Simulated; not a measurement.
# (ZnS)1(ZnSe)3 [0001] superlattice, started as wurtzite: phonon inputs changed, part 2 of 2

Wanted: the effect of changed and faulty phonon settings on (ZnS)1(ZnSe)3 [0001] superlattice, started as wurtzite.

DFT LDA, scalar-relativistic, plane waves, PAW.

So far: Starting point; Linear response at the zone centre.

The structure was built from a prototype and need not be the compound's stable phase.

## (2) Linear response at the zone centre (continued)

Without the LO-TO term. Patterns of degenerate modes are one choice out of their space. The modes at Γ (shares of kinetic energy by element, %):

```
mode  frequency (cm⁻¹)  symmetry  S %  Se %  Zn %
   1               0.0  acoustic    6    45    49
   2               0.0  acoustic    6    45    49
   3               0.0  acoustic    6    45    49
   4              44.2         E    0    52    48
   5              44.2         E    0    52    48
   6              46.6         E    5    43    52
   7              46.6         E    5    43    52
   8              59.4         E   17    18    65
   9              59.4         E   17    18    65
  10             119.6        A1    0    50    49
  11             128.4        A1    9    30    61
  12             184.3        A1    4    16    80
  13             219.2        A1    0    55    45
  14             221.8         E    0    48    52
  15             221.8         E    0    48    52
  16             223.3         E    0    48    51
  17             223.3         E    0    48    51
  18             225.5         E    0    46    54
  19             225.5         E    0    46    54
  20             233.4        A1    2    53    45
  21             245.5        A1    0    49    50
  22             265.1         E   72     0    28
  23             265.1         E   72     0    28
  24             323.9        A1   78     2    20
```

Displacements in mode 4 (44.2 cm⁻¹), the largest set to 1:
```
S1   0.07  0.18  0.00
Se2 -0.36 -0.92  0.00
Se3 -0.06 -0.16  0.00
Se4  0.38  0.95  0.00
Zn5  0.39  1.00  0.00
Zn6  0.06  0.16  0.00
Zn7 -0.38 -0.97  0.00
Zn8 -0.05 -0.13  0.00
```

Displacements in mode 24 (323.9 cm⁻¹), the largest set to 1:
```
S1   0.00  0.00  1.00
Se2  0.00  0.00 -0.07
Se3  0.00  0.00 -0.06
Se4  0.00  0.00 -0.05
Zn5  0.00  0.00 -0.32
Zn6  0.00  0.00 -0.10
Zn7  0.00  0.00  0.07
Zn8  0.00  0.00  0.08
```

Before it was imposed, the acoustic sum rule was missed by 8.6e-5 eV/Å² and the charge sum rule by 0.028 e. Small misses are needed for a sound result but don't prove that mesh and cutoff are converged. The lowest optical mode is real, 44.2 cm⁻¹.

The log warns of the k mesh: “the force constants stand on the 9×9×2 k-mesh, whose period is 9.05 times the interband length at k = (0.0000, 0.0000, 0.0000), direct gap 1.357 eV, under 14: take them and everything formed from them as unconverged”.

## (3) Test: finite displacements in the unit cell alone

The change under test: finite displacements in the unit cell alone. Against the base run the input also has no field response, no Raman tensors and a cap on SCF iterations.

Contents of input.yaml:

```yaml
crystal:
  lattice:
    - [3.8805206066, 0.0, 0.0]
    - [-1.9402603033, 3.3606294252, 0.0]
    - [0.0, 0.0, 12.7667646843]
  atoms:
    - { symbol: S, position: [0.3333333333, 0.6666666667, 0.1883523312] }
    - { symbol: Se, position: [0.6666666667, 0.3333333333, 0.4318404075] }
    - { symbol: Se, position: [0.3333333333, 0.6666666667, 0.6867349509] }
    - { symbol: Se, position: [0.6666666667, 0.3333333333, 0.9415529962] }
    - { symbol: Zn, position: [0.3333333333, 0.6666666667, 0.0083891518] }
    - { symbol: Zn, position: [0.6666666667, 0.3333333333, 0.2422917072] }
    - { symbol: Zn, position: [0.3333333333, 0.6666666667, 0.4979874219] }
    - { symbol: Zn, position: [0.6666666667, 0.3333333333, 0.7528510335] }
kpoints:
  mp_grid: { grid: [9, 9, 2] }
hamiltonian:
  xc: lda
scf:
  occupations: { method: fixed }
  max_iter: 100
output:
  eigenvalues: true
phonons:
  method: fd
```

The run is started by

```bash
dft run input.yaml --threads 8 --pin off --max-ram 14336MiB --backend cpu --events-out ev --progress --plain --runs-dir out
```

Numbers of over 12 decimals in the logs are rounded to 6 here.

Log:

```text
Error: invalid value for `phonons.supercell`: required by the finite-displacement method on a deck with neither qmesh nor qpoints — the diagonal repeat sets the real-space truncation of the force constants; set supercell: [n1, n2, n3], or qmesh: [n1, n2, n3] to solve the wavevectors of that mesh each in its own smallest supercell, or method: dfpt for the supercell-free response
```

The job ended after 0.02 s (8 threads of Intel Xeon 6975P-C (Granite Rapids), shared host; peak memory 0.041 GiB).

The input was rejected at the start.

The program's message: “Error: invalid value for `phonons.supercell`: required by the finite-displacement method on a deck with neither qmesh nor qpoints — the diagonal repeat sets the real-space truncation of the force cons …”

The fault put into the input: finite displacements without a supercell.

## (4) Summary of results

```
highest optical mode at the zone centre (no LO-TO term), base : 324 cm⁻¹
lowest optical zone-centre mode, base                         : 44.2 cm⁻¹
```

With finite displacements in the unit cell alone the run was refused at the start: finite displacements without a supercell. With the field response the log warns that the k mesh is coarse for the force constants too, so the frequencies may not be converged. The starting cell was built on a prototype and not taken from a measurement, so the phase need not exist. These are harmonic frequencies at zero temperature: anharmonic shifts, linewidths and thermal expansion are left out.

[Logs are printed without paths, hosts, clocks, repeated set-up lines and the standing remarks that a program may print on its own settings, such as how far it seeks lower states.]

[Hosts, paths, dates, database ids (printed as entryN), source tags and the programs' standing remarks are cut or masked in the printed files.]
